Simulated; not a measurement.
**Phonons of TaAlB in the AlB2 type**

The plan: relax TaAlB in the AlB2 type, check its phonons, and, if the lattice is stable, compute its Eliashberg function and ρ(T).

Method: DFT PBEsol, scalar-relativistic, plane waves, PAW; PAW set soft_1.

The structure was built from a prototype and need not be the compound's stable phase.

## 1. Set-up

Symmetry: P-6m2, No. 187, hexagonal system. The conventional cell has a = 3.580 Å, b = 3.580 Å, c = 3.760 Å, α = 90.00°, β = 90.00°, γ = 120.00°. Nearest to Ta lie 6 B at 2.79 Å and 6 Al at 2.79 Å. Nearest to B lie 3 Al at 2.07 Å and 6 Ta at 2.79 Å. Nearest to Al lie 3 B at 2.07 Å and 6 Ta at 2.79 Å. Farther neighbours are not listed.

As a file:

```cif
data_structure
_symmetry_space_group_name_H-M 'P-6m2'
_symmetry_Int_Tables_number 187
_cell_length_a 3.5805
_cell_length_b 3.5805
_cell_length_c 3.7595
_cell_angle_alpha 90.000
_cell_angle_beta 90.000
_cell_angle_gamma 120.000
_cell_volume 41.74
loop_
_atom_site_label
_atom_site_type_symbol
_atom_site_symmetry_multiplicity
_atom_site_Wyckoff_symbol
_atom_site_fract_x
_atom_site_fract_y
_atom_site_fract_z
_atom_site_occupancy
Ta1 Ta 1 a 0.00000 0.00000 0.00000 1
B1 B 1 d 0.33333 0.66667 0.50000 1
Al1 Al 1 f 0.66667 0.33333 0.50000 1
```

## 2. Rough relaxation

The start is far from rest, so a relaxation with loose thresholds does the first part.

File input.yaml:

```yaml
crystal:
  lattice:
    - [3.5805, 0.0, 0.0]
    - [-1.79025, 3.1008, 0.0]
    - [0.0, 0.0, 3.75953]
  atoms:
    - { symbol: Ta, position: [0.0, 0.0, 0.0] }
    - { symbol: B, position: [0.33333333, 0.66666667, 0.5] }
    - { symbol: Al, position: [0.66666667, 0.33333333, 0.5] }
kpoints:
  mp_grid: { grid: [6, 6, 6] }
hamiltonian:
  xc: pbesol
  pseudopotentials: { kind: paw, paw: { folder: soft_1 }, xc_functional: pbe }
scf:
  occupations: { method: gaussian, width: 0.1 }
output:
  forces: true
  stress: true
  eigenvalues: true
relax:
  adjacent_minimum: "off"
  f_tol: 0.05
  max_steps: 80
  cell: { stress_tol: 0.5 }
```

Launch:

```
$ dft run input.yaml --threads 4 --pin off --max-ram 12288MiB --backend cpu --events-out ev --progress --plain --runs-dir out
```

Numbers of over 12 decimals in the logs are rounded to 6 here.

The program printed:

```text
The last accepted step is kept in <dir> (removed where the run ends without a failure and the disk answers)
Engine: dft, x86_64-unknown-linux-gnu
Pseudopotentials: kind: paw
Pseudopotential: Ta, paw, valence charge 13, recommended cutoff 420 eV (normal), soft_1/Ta.paw
Pseudopotential: B, paw, valence charge 3, recommended cutoff 420 eV (normal), soft_1/B.paw
Pseudopotential: Al, paw, valence charge 3, recommended cutoff 420 eV (normal), soft_1/Al.paw
Functional definition: PBEsol
  exchange = pbesol_x
  correlation = pbesol_c
Crystal: 3 atoms, lattice volume = 41.740 Å³
Basis set: ecut = 420 eV, 787 PW (Γ), exchange–correlation on 48×48×54 points (8 copies of the dense FFT grid, shifted against one another)
Bands: 14, of which v1, the nominal top of the filled ones, is band 10 counted from 1 (9 counted from 0)
Symmetry: 12 space group operations
Space group: P-6m2 (ITA 187), of the structure as read, at distance tolerance 3.5e-5 Å
k-points: 28 of 216 (time reversal used)
Non-local potential: Ta, projectors of the file, l = 0: 3, l = 1: 2, l = 2: 2, l = 3: 1
Non-local potential: B, projectors of the file, l = 0: 2, l = 1: 2, l = 2: 1
Non-local potential: Al, projectors of the file, l = 0: 2, l = 1: 2, l = 2: 1
PAW form: soft (Blöchl's): semilocal exchange-correlation on the pseudo side does not see the compensation charge
PAW frozen core: Ta, regenerated for the run's functional, and the local potential with it (the file was generated under x = pbe(κ = 0.804, μ = 0.219515), c = pbe(β = 0.066725))
PAW frozen core: B, regenerated for the run's functional, and the local potential with it (the file was generated under x = pbe(κ = 0.804, μ = 0.219515), c = pbe(β = 0.066725))
PAW frozen core: Al, regenerated for the run's functional, and the local potential with it (the file was generated under x = pbe(κ = 0.804, μ = 0.219515), c = pbe(β = 0.066725))
PAW one-centre angular grid: Ta, 590 points (default); XC on 64 Gauss nodes
PAW one-centre angular grid: B, 110 points (default); XC on 64 Gauss nodes
PAW one-centre angular grid: Al, 110 points (default); XC on 64 Gauss nodes
Initial density: superposition of atomic densities (chi_scale 0.1, normalization cell, long waves kept (reshape's long-wave potential 0.00 eV rms))
Initial wavefunctions: pseudopotential atomic-orbital guess
Functional: x = pbesol(κ = 0.804, μ = 0.123457), c = pbesol(β = 0.046)
SCF iter   1: F=—  HF=-10484.909248 eV  |F-HF|=—  |Δ(HF+E_count)|=         —  Δρ=6.46e-2  dr2=3.76e0  ethr=3.10e-3  ⟨swp⟩=5.0  Hψ=2013  notcnv=0
preconditioner: auto → none  [metal: Δε(μ)=0.039 eV  Ē_g=7.322 eV  σ=0.100 eV  W_gap=0.21  n_scr=8 (ndim 8)  ℏωp=19.1 eV  f_vac=0.000  D(μ)=2.81/eV (n_scr^D=22)  sad-step TF]
SCF iter   2: F=—  HF=-10484.446026 eV  |F-HF|=—  |Δ(HF+E_count)|=   4.63e-1  Δρ=4.55e-2  dr2=1.90e0  ethr=3.10e-3  ⟨swp⟩=2.0  Hψ=686  notcnv=0  defer=5
SCF iter   3: F=—  HF=-10483.990197 eV  |F-HF|=—  |Δ(HF+E_count)|=   4.56e-1  Δρ=3.64e-3  dr2=2.81e-3  ethr=3.10e-3  ⟨swp⟩=2.1  Hψ=650  notcnv=0  defer=5
SCF iter   4: F=—  HF=-10483.989213 eV  |F-HF|=—  |Δ(HF+E_count)|=   9.84e-4  Δρ=6.01e-4  dr2=1.98e-4  ethr=1.48e-5  ⟨swp⟩=2.5  Hψ=859  notcnv=0  defer=7
SCF iter   5: F=—  HF=-10483.989147 eV  |F-HF|=—  |Δ(HF+E_count)|=   6.60e-5  Δρ=1.25e-4  dr2=6.56e-6  ethr=1.04e-6  ⟨swp⟩=2.0  Hψ=541  notcnv=0  defer=7
SCF iter   6: F=—  HF=-10483.989133 eV  |F-HF|=—  |Δ(HF+E_count)|=   1.42e-5  Δρ=3.70e-5  dr2=2.64e-7  ethr=3.45e-8  ⟨swp⟩=2.0  Hψ=543  notcnv=0  defer=7
SCF iter   7: F=-10483.989133 eV  HF=-10483.989133 eV  |F-HF|=4.60e-9  |Δ(HF+E_count)|=   3.36e-8  Δρ=4.16e-6  dr2=8.05e-9  ethr=5.26e-10  ⟨swp⟩=5.8  Hψ=1528  notcnv=0
SCF 1 converged in 7 iterations: F = -10483.989133 eV  dr2 = 8.05e-9
  greatest PAW one-centre occupation: 0.999 electrons in one spin orbital (limit 2), on the Ta atom at site 0 (counted from 0), in its partial waves of l = 0
relax step   1: F+E_penalty+E_count = -10483.98913274 eV  Δ(F+E_penalty+E_count) = +0.000e0 eV  max|allowed force component| = 9.175e-17 eV/Å  Δτ_max = 0.0000 Å  P = -15.104 GPa  Ω = 41.740 Å³  (7 SCF iters, dr2 threshold 1.00e-7 eV, accepted)
Crystal: 3 atoms, lattice volume = 39.081 Å³
Basis set: ecut = 420 eV, 761 PW (Γ), exchange–correlation on 48×48×54 points (8 copies of the dense FFT grid, shifted against one another)
Initial density: handed on by an earlier stage of this run
Initial wavefunctions: those handed on with the density
iter 1 solved again at ethr=3.70e-5 eV; its pass at ethr=3.10e-3 eV (dr2=7.03e-3 eV) is discarded
SCF iter   1: F=—  HF=-10484.305726 eV  |F-HF|=—  |Δ(HF+E_count)|=         —  Δρ=3.61e-3  dr2=7.22e-3  ethr=3.70e-5  ⟨swp⟩=1.1  Hψ=2587  notcnv=0
preconditioner: auto → none  [metal: Δε(μ)=0.064 eV  Ē_g=7.286 eV  σ=0.100 eV  W_gap=0.35  n_scr=8 (ndim 8)  ℏωp=19.7 eV  f_vac=0.000  D(μ)=1.18/eV (n_scr^D=8)]
SCF iter   2: F=—  HF=-10484.303333 eV  |F-HF|=—  |Δ(HF+E_count)|=   2.39e-3  Δρ=1.42e-3  dr2=6.06e-4  ethr=3.70e-5  ⟨swp⟩=2.5  Hψ=537  notcnv=0
SCF iter   3: F=—  HF=-10484.303066 eV  |F-HF|=—  |Δ(HF+E_count)|=   2.67e-4  Δρ=3.33e-4  dr2=1.96e-5  ethr=3.19e-6  ⟨swp⟩=2.2  Hψ=532  notcnv=0
SCF iter   4: F=—  HF=-10484.303047 eV  |F-HF|=—  |Δ(HF+E_count)|=   1.94e-5  Δρ=2.64e-5  dr2=2.11e-7  ethr=1.03e-7  ⟨swp⟩=2.0  Hψ=534  notcnv=0
iter 5 did not close the SCF: its close was put off for the readings that it lacked (scf_convergence_deferred on its scf_iter line)
SCF iter   5: F=-10484.303047 eV  HF=-10484.303047 eV  |F-HF|=1.32e-9  |Δ(HF+E_count)|=   1.97e-8  Δρ=4.95e-6  dr2=5.71e-9  ethr=1.11e-9  ⟨swp⟩=2.9  Hψ=681  notcnv=0
SCF iter   6: F=-10484.303047 eV  HF=-10484.303047 eV  |F-HF|=1.47e-10  |Δ(HF+E_count)|=  2.82e-10  Δρ=7.56e-7  dr2=2.19e-10  ethr=3.01e-11  ⟨swp⟩=2.0  Hψ=1143  notcnv=0
SCF 2 converged in 6 iterations: F = -10484.303047 eV  dr2 = 2.19e-10
relax step   2: F+E_penalty+E_count = -10484.30304654 eV  Δ(F+E_penalty+E_count) = -3.139e-1 eV  max|allowed force component| = 2.853e-17 eV/Å  Δτ_max = 0.0000 Å  P = -7.030 GPa  Ω = 39.081 Å³  energy of the carried Pulay correction = +8.975e-4 eV  (6 SCF iters, dr2 threshold 3.00e-7 eV, accepted)
Crystal: 3 atoms, lattice volume = 37.246 Å³
Basis set: ecut = 420 eV, 737 PW (Γ), exchange–correlation on 48×48×54 points (8 copies of the dense FFT grid, shifted against one another)
iter 1 solved again at ethr=4.00e-5 eV; its pass at ethr=3.10e-3 eV (dr2=7.60e-3 eV) is discarded
SCF iter   1: F=—  HF=-10484.440996 eV  |F-HF|=—  |Δ(HF+E_count)|=         —  Δρ=3.93e-3  dr2=7.93e-3  ethr=4.00e-5  ⟨swp⟩=1.1  Hψ=2620  notcnv=0
preconditioner: auto → none  [metal: Δε(μ)=0.051 eV  Ē_g=7.593 eV  σ=0.100 eV  W_gap=0.27  n_scr=8 (ndim 8)  ℏωp=20.2 eV  f_vac=0.000  D(μ)=1.21/eV (n_scr^D=8)]
SCF iter   2: F=—  HF=-10484.437948 eV  |F-HF|=—  |Δ(HF+E_count)|=   3.05e-3  Δρ=1.24e-3  dr2=4.90e-4  ethr=4.00e-5  ⟨swp⟩=2.4  Hψ=528  notcnv=0
SCF iter   3: F=—  HF=-10484.437765 eV  |F-HF|=—  |Δ(HF+E_count)|=   1.82e-4  Δρ=3.17e-4  dr2=1.52e-5  ethr=2.58e-6  ⟨swp⟩=2.5  Hψ=532  notcnv=0
SCF iter   4: F=—  HF=-10484.437746 eV  |F-HF|=—  |Δ(HF+E_count)|=   1.85e-5  Δρ=3.84e-5  dr2=2.15e-7  ethr=7.98e-8  ⟨swp⟩=2.5  Hψ=542  notcnv=0
iter 5 did not close the SCF: its close was put off for the readings that it lacked (scf_convergence_deferred on its scf_iter line)
SCF iter   5: F=-10484.437746 eV  HF=-10484.437746 eV  |F-HF|=5.86e-10  |Δ(HF+E_count)|=   9.41e-9  Δρ=2.61e-6  dr2=1.20e-9  ethr=1.13e-9  ⟨swp⟩=2.6  Hψ=603  notcnv=0
SCF iter   6: F=-10484.437746 eV  HF=-10484.437746 eV  |F-HF|=7.82e-11  |Δ(HF+E_count)|=  1.51e-10  Δρ=5.69e-7  dr2=1.10e-10  ethr=6.32e-12  ⟨swp⟩=1.1  Hψ=1180  notcnv=0
SCF 3 converged in 6 iterations: F = -10484.437746 eV  dr2 = 1.10e-10
relax step   3: F+E_penalty+E_count = -10484.43774649 eV  Δ(F+E_penalty+E_count) = -1.347e-1 eV  max|allowed force component| = 3.759e-17 eV/Å  Δτ_max = 0.0000 Å  P = +0.237 GPa  Ω = 37.246 Å³  energy of the carried Pulay correction = +1.563e-3 eV  (6 SCF iters, dr2 threshold 3.00e-7 eV, accepted)
[...]
relax step   4: F+E_penalty+E_count = -10484.44976612 eV  Δ(F+E_penalty+E_count) = -1.202e-2 eV  max|allowed force component| = 2.086e-16 eV/Å  Δτ_max = 0.0000 Å  P = +0.695 GPa  Ω = 37.057 Å³  energy of the carried Pulay correction = +1.644e-3 eV  (6 SCF iters, dr2 threshold 3.00e-7 eV, accepted)
[...]
relax step   5: F+E_penalty+E_count = -10484.45007918 eV  Δ(F+E_penalty+E_count) = -3.131e-4 eV  max|allowed force component| = 2.814e-17 eV/Å  Δτ_max = 0.0000 Å  P = -0.059 GPa  Ω = 37.203 Å³  energy of the carried Pulay correction = +1.591e-3 eV  (6 SCF iters, dr2 threshold 3.00e-7 eV, accepted)
Basis set: ecut = 420 eV, 743 PW (Γ), exchange–correlation on 50×50×48 points (8 copies of the dense FFT grid, shifted against one another)
Initial wavefunctions: pseudopotential atomic-orbital guess (no wavefunctions were taken with the density)
iter 1 solved again at ethr=3.66e-8 eV; its pass at ethr=3.10e-3 eV (dr2=6.96e-6 eV) is discarded
SCF iter   1: F=—  HF=-10484.449320 eV  |F-HF|=—  |Δ(HF+E_count)|=         —  Δρ=1.30e-4  dr2=6.14e-7  ethr=3.66e-8  ⟨swp⟩=3.0  Hψ=3103  notcnv=0
preconditioner: auto → none  [metal: Δε(μ)=0.119 eV  Ē_g=7.621 eV  σ=0.100 eV  W_gap=0.47  n_scr=8 (ndim 8)  ℏωp=20.2 eV  f_vac=0.000  D(μ)=1.09/eV (n_scr^D=8)]
SCF iter   2: F=—  HF=-10484.449338 eV  |F-HF|=—  |Δ(HF+E_count)|=   1.78e-5  Δρ=6.45e-5  dr2=1.45e-7  ethr=3.23e-9  ⟨swp⟩=1.1  Hψ=427  notcnv=0
iter 3 did not close the SCF: its close was put off for the readings that it lacked (scf_convergence_deferred on its scf_iter line)
SCF iter   3: F=-10484.449339 eV  HF=-10484.449339 eV  |F-HF|=2.11e-10  |Δ(HF+E_count)|=   3.19e-7  Δρ=2.77e-6  dr2=1.21e-9  ethr=7.63e-10  ⟨swp⟩=2.2  Hψ=621  notcnv=0
iter 4 did not close the SCF: its close was put off for the readings that it lacked (scf_convergence_deferred on its scf_iter line)
SCF iter   4: F=-10484.449339 eV  HF=-10484.449339 eV  |F-HF|=3.64e-12  |Δ(HF+E_count)|=  3.47e-10  Δρ=4.32e-7  dr2=2.71e-11  ethr=6.39e-12  ⟨swp⟩=2.9  Hψ=660  notcnv=0
iter 5 did not close the SCF: its close was put off for the readings that it lacked (scf_convergence_deferred on its scf_iter line)
SCF iter   5: F=-10484.449339 eV  HF=-10484.449339 eV  |F-HF|=0.00e0  |Δ(HF+E_count)|=  5.46e-12  Δρ=5.79e-8  dr2=1.47e-12  ethr=1.00e-12  ⟨swp⟩=1.0  Hψ=392  notcnv=0
SCF iter   6: F=-10484.449339 eV  HF=-10484.449339 eV  |F-HF|=5.46e-12  |Δ(HF+E_count)|=  1.82e-12  Δρ=1.05e-8  dr2=1.89e-14  ethr=1.00e-12  ⟨swp⟩=1.1  Hψ=898  notcnv=0
SCF 6 converged in 6 iterations: F = -10484.449339 eV  dr2 = 1.89e-14
relax step   6: F+E_penalty+E_count = -10484.44933852 eV  Δ(F+E_penalty+E_count) = +7.407e-4 eV  max|allowed force component| = 2.814e-17 eV/Å  Δτ_max = 0.0000 Å  P = -0.084 GPa  Ω = 37.203 Å³  stress off target by 1.35e-1 GPa  SCF on the basis re-selected at this cell (its energy is not comparable with the rows above)  (6 SCF iters)
basis re-selected at this cell: Δ(F+E_penalty+E_count) = +7.407e-4 eV, ΔP = -0.026 GPa vs the last step (what re-selecting the basis moved, of the pressure what is left beyond the Pulay correction that the steps carried, after the strain that the cell walked since its last selection, with what the two solves' SCF thresholds leave and, on support functions, any second-order correction that the steps lacked; it is no measure of the basis error at this ecutwfc). The dense FFT grid was sized anew with the basis: this SCF ran on 25×25×24 points, the steps before it on 24×24×27, so part of this shift can come from that change (see relax.cell in the input reference). [rest of the remark cut]
SCF converged after 6 iterations
Free energy (F): -10484.449339 eV
Harris-Foulkes:  -10484.449339 eV  (|F-HF|=5.46e-12)
Internal energy: -10484.443874 eV  (E = F + TS)
E sigma→0 (E₀):  -10484.446606 eV
Entropy (-TS):   -0.005465 eV (-1.822 meV/atom)
Fermi energy:    15.453023 eV
--- Per-component energies (eV) ---
  E_band       = -112.376251
  E_kinetic    = 468.411685
  E_local      = -733.458635  (includes V_loc(G=0)·N_el)
  E_nonlocal   = 10.324268
  E_hartree    = 278.662159
  E_xc         = -390.380575
  E_vxc        = -303.305355  (∫ρ·V_xc dr)
  E_paw        = -8713.846979  (= ΣΔE_a)
  E_vpaw       = -111.672632  (= ΣTr[D̂ρ^β])
  E_aug_tail   = 0.000097  (compensation charges beyond the density's cutoff)
  E_ewald      = -1404.403457
  E_core_change = 0.247563  (= ΣΔE_core)
  E_smearing   = -0.005465  (= −TS)
  E_closure    = 0.000000  (closes the sum)
  Σ components = -10484.449339   (vs F -10484.449339, Δ=0.00e0)
--- Forces (eV/Å), atoms counted from 1 ---
  atom   1  Ta    -0.00000000    -0.00000000    -0.00000000
  atom   2  B      0.00000000     0.00000000    -0.00000000
  atom   3  Al     0.00000000     0.00000000     0.00000000
  max |Σ_I F_I| component: 2.66e-17 eV/Å
--- Stress (GPa, compression-positive) ---
       -0.058898      -0.000000       0.000000
       -0.000000      -0.058898      -0.000000
        0.000000      -0.000000      -0.135261
  P = ⅓ Tr σ = -0.0844 GPa (-0.844 kbar)
--- Band table (eV; the first three rows and the last of 28) ---
  k-point 0: bands = [... 6 lower, 11.4803, 11.8019, 14.4800, 16.3716, 16.3716, 16.9745, 17.2380, 17.2380]
  k-point 1: bands = [... 6 lower, 11.7460, 11.7460, 14.7812, 14.8200, 14.8200, 17.4748, 17.9468, 17.9468]
  k-point 2: bands = [... 6 lower, 12.3457, 12.3457, 13.7516, 13.7516, 16.3595, 16.4592, 16.4592, 18.3994]
  k-point 27: bands = [... 6 lower, 10.7310, 11.1735, 11.7446, 15.8165, 17.8547, 18.5255, 18.5257, 19.6145]
--- Relaxed structure (5 steps of the walk, 5 accepted, 1 SCFs on fresh bases) ---
  F+E_penalty+E_count = -10484.44933852 eV   max|allowed force component| = 2.814e-17 eV/Å   (the final SCF, on the basis selected at the relaxed cell)
  cell:  # Å, volume = 37.2033 Å³
    - [3.591253, 5.970120016623915e-19, 7.354933705208539e-18]
    - [-1.795626, 3.110116, -3.6774668526042655e-18]
    - [7.722695590389223e-18, 0, 3.330878]
  atoms:
    - { symbol: Ta, position: [0, 0, 0] }
    - { symbol: B, position: [0.333333, 0.666667, 0.5] }
    - { symbol: Al, position: [0.666667, 0.333333, 0.5] }
```

Elapsed: 3.9 s, on 4 threads of Intel Xeon Platinum 8375C at 2.90GHz (Ice Lake), shared host; peak memory 0.58 GiB.

Relaxation path:

```csv
step,energy less that of the first step (eV),largest force component (eV/Å),pressure (GPa),volume (Å³)
1,0.0000,0.0000,-15.10,41.74
2,-0.3139,0.0000,-7.03,39.08
3,-0.4486,0.0000,0.24,37.25
4,-0.4606,0.0000,0.69,37.06
5,-0.4609,0.0000,-0.06,37.20
6*,-0.4602,0.0000,-0.08,37.20
```

Relaxation steps marked * repeat the geometry before them on a plane-wave basis chosen anew for their cell, so energy and pressure can jump there.

The run keeps the 12 symmetry operations that it works with, so distortions that break them were not tested.

```csv
"conventional cell, symmetrised",before,after,change
a (Å),3.580,3.591,+0.3 %
b (Å),3.580,3.591,+0.3 %
c (Å),3.760,3.331,-11.4 %
volume (Å³/atom),13.91,12.40,-10.9 %
```

Final coordinates:

```
Ta B Al
1.0
     3.59125    0.00000    0.00000
    -1.79563    3.11012    0.00000
     0.00000    0.00000    3.33088
Ta B Al
1 1 1
Cartesian
  0.0000 0.0000 0.0000
  0.0000 2.0734 1.6654
  1.7956 1.0367 1.6654
```

Numbers from this step:

```yaml
pressure: -0.08435 GPa
volume_per_atom: 12.40 Å³/atom
metallic_on_mesh: yes
gap_on_the_k_mesh: 0 eV
```

The largest force is now zero by symmetry and the largest stress component 0.14 GPa.

## 3. Relaxation

The structure is brought to rest under this functional.

input.yaml, the sections that differ from step 2:

```yaml
crystal:
  lattice:
    - [3.5912525268, 0.0, 0.0]
    - [-1.7956262634, 3.1101159196, 0.0]
    - [0.0, 0.0, 3.3308782773]
  atoms:
    - { symbol: Ta, position: [0.0, 0.0, 0.0] }
    - { symbol: B, position: [0.3333333333, 0.6666666667, 0.5] }
    - { symbol: Al, position: [0.6666666667, 0.3333333333, 0.5] }
kpoints:
  mp_grid: { grid: [9, 9, 10] }
relax:
  adjacent_minimum: "off"
  f_tol: 0.005
  max_steps: 80
  cell: { stress_tol: 0.05 }
# hamiltonian, scf, output: as in step 2
```

The program printed:

```text
[the first part of the log is left out]
  E_paw        = -8713.846274  (= ΣΔE_a)
  E_vpaw       = -111.671081  (= ΣTr[D̂ρ^β])
  E_aug_tail   = 0.000097  (compensation charges beyond the density's cutoff)
  E_ewald      = -1404.577241
  E_core_change = 0.247563  (= ΣΔE_core)
  E_smearing   = -0.006867  (= −TS)
  E_closure    = 0.000000  (closes the sum)
  Σ components = -10484.452104   (vs F -10484.452104, Δ=0.00e0)
[...]
--- Stress (GPa, compression-positive) ---
       -0.014799      -0.000000       0.000000
       -0.000000      -0.014799       0.000000
        0.000000       0.000000       0.016627
  P = ⅓ Tr σ = -0.0043 GPa (-0.043 kbar)
--- Band table (eV; the first three rows and the last of 72) ---
[...]
--- Relaxed structure (2 steps of the walk, 2 accepted, 1 SCFs on fresh bases) ---
[...]
cell:  # Å, volume = 37.1898 Å³
    - [3.590622, 0, 0]
    - [-1.795311, 3.109570, 0]
    - [0, 0, 3.330843]
  atoms:
    - { symbol: Ta, position: [0, 0, 0.0] }
    - { symbol: B, position: [0.333333, 0.666667, 0.5] }
    - { symbol: Al, position: [0.666667, 0.333333, 0.5] }
```

It took 4 s on 4 threads; peak memory 0.63 GiB; 14 s of CPU time.

Little changed from the start: no atom moved by 0.005 Å and no cell edge by 0.1 %.

Numbers from this step:

```
pressure : -0.004324 GPa
```

The largest force is now zero by symmetry and the largest stress component 0.017 GPa.

[end of part 1 of 3]

[Logs are printed without paths, hosts, clocks, repeated set-up lines and the standing remarks that a program may print on its own settings, such as how far it seeks lower states.]

[Hosts, paths, dates, database ids (printed as entryN), source tags and the programs' standing remarks are cut or masked in the printed files.]
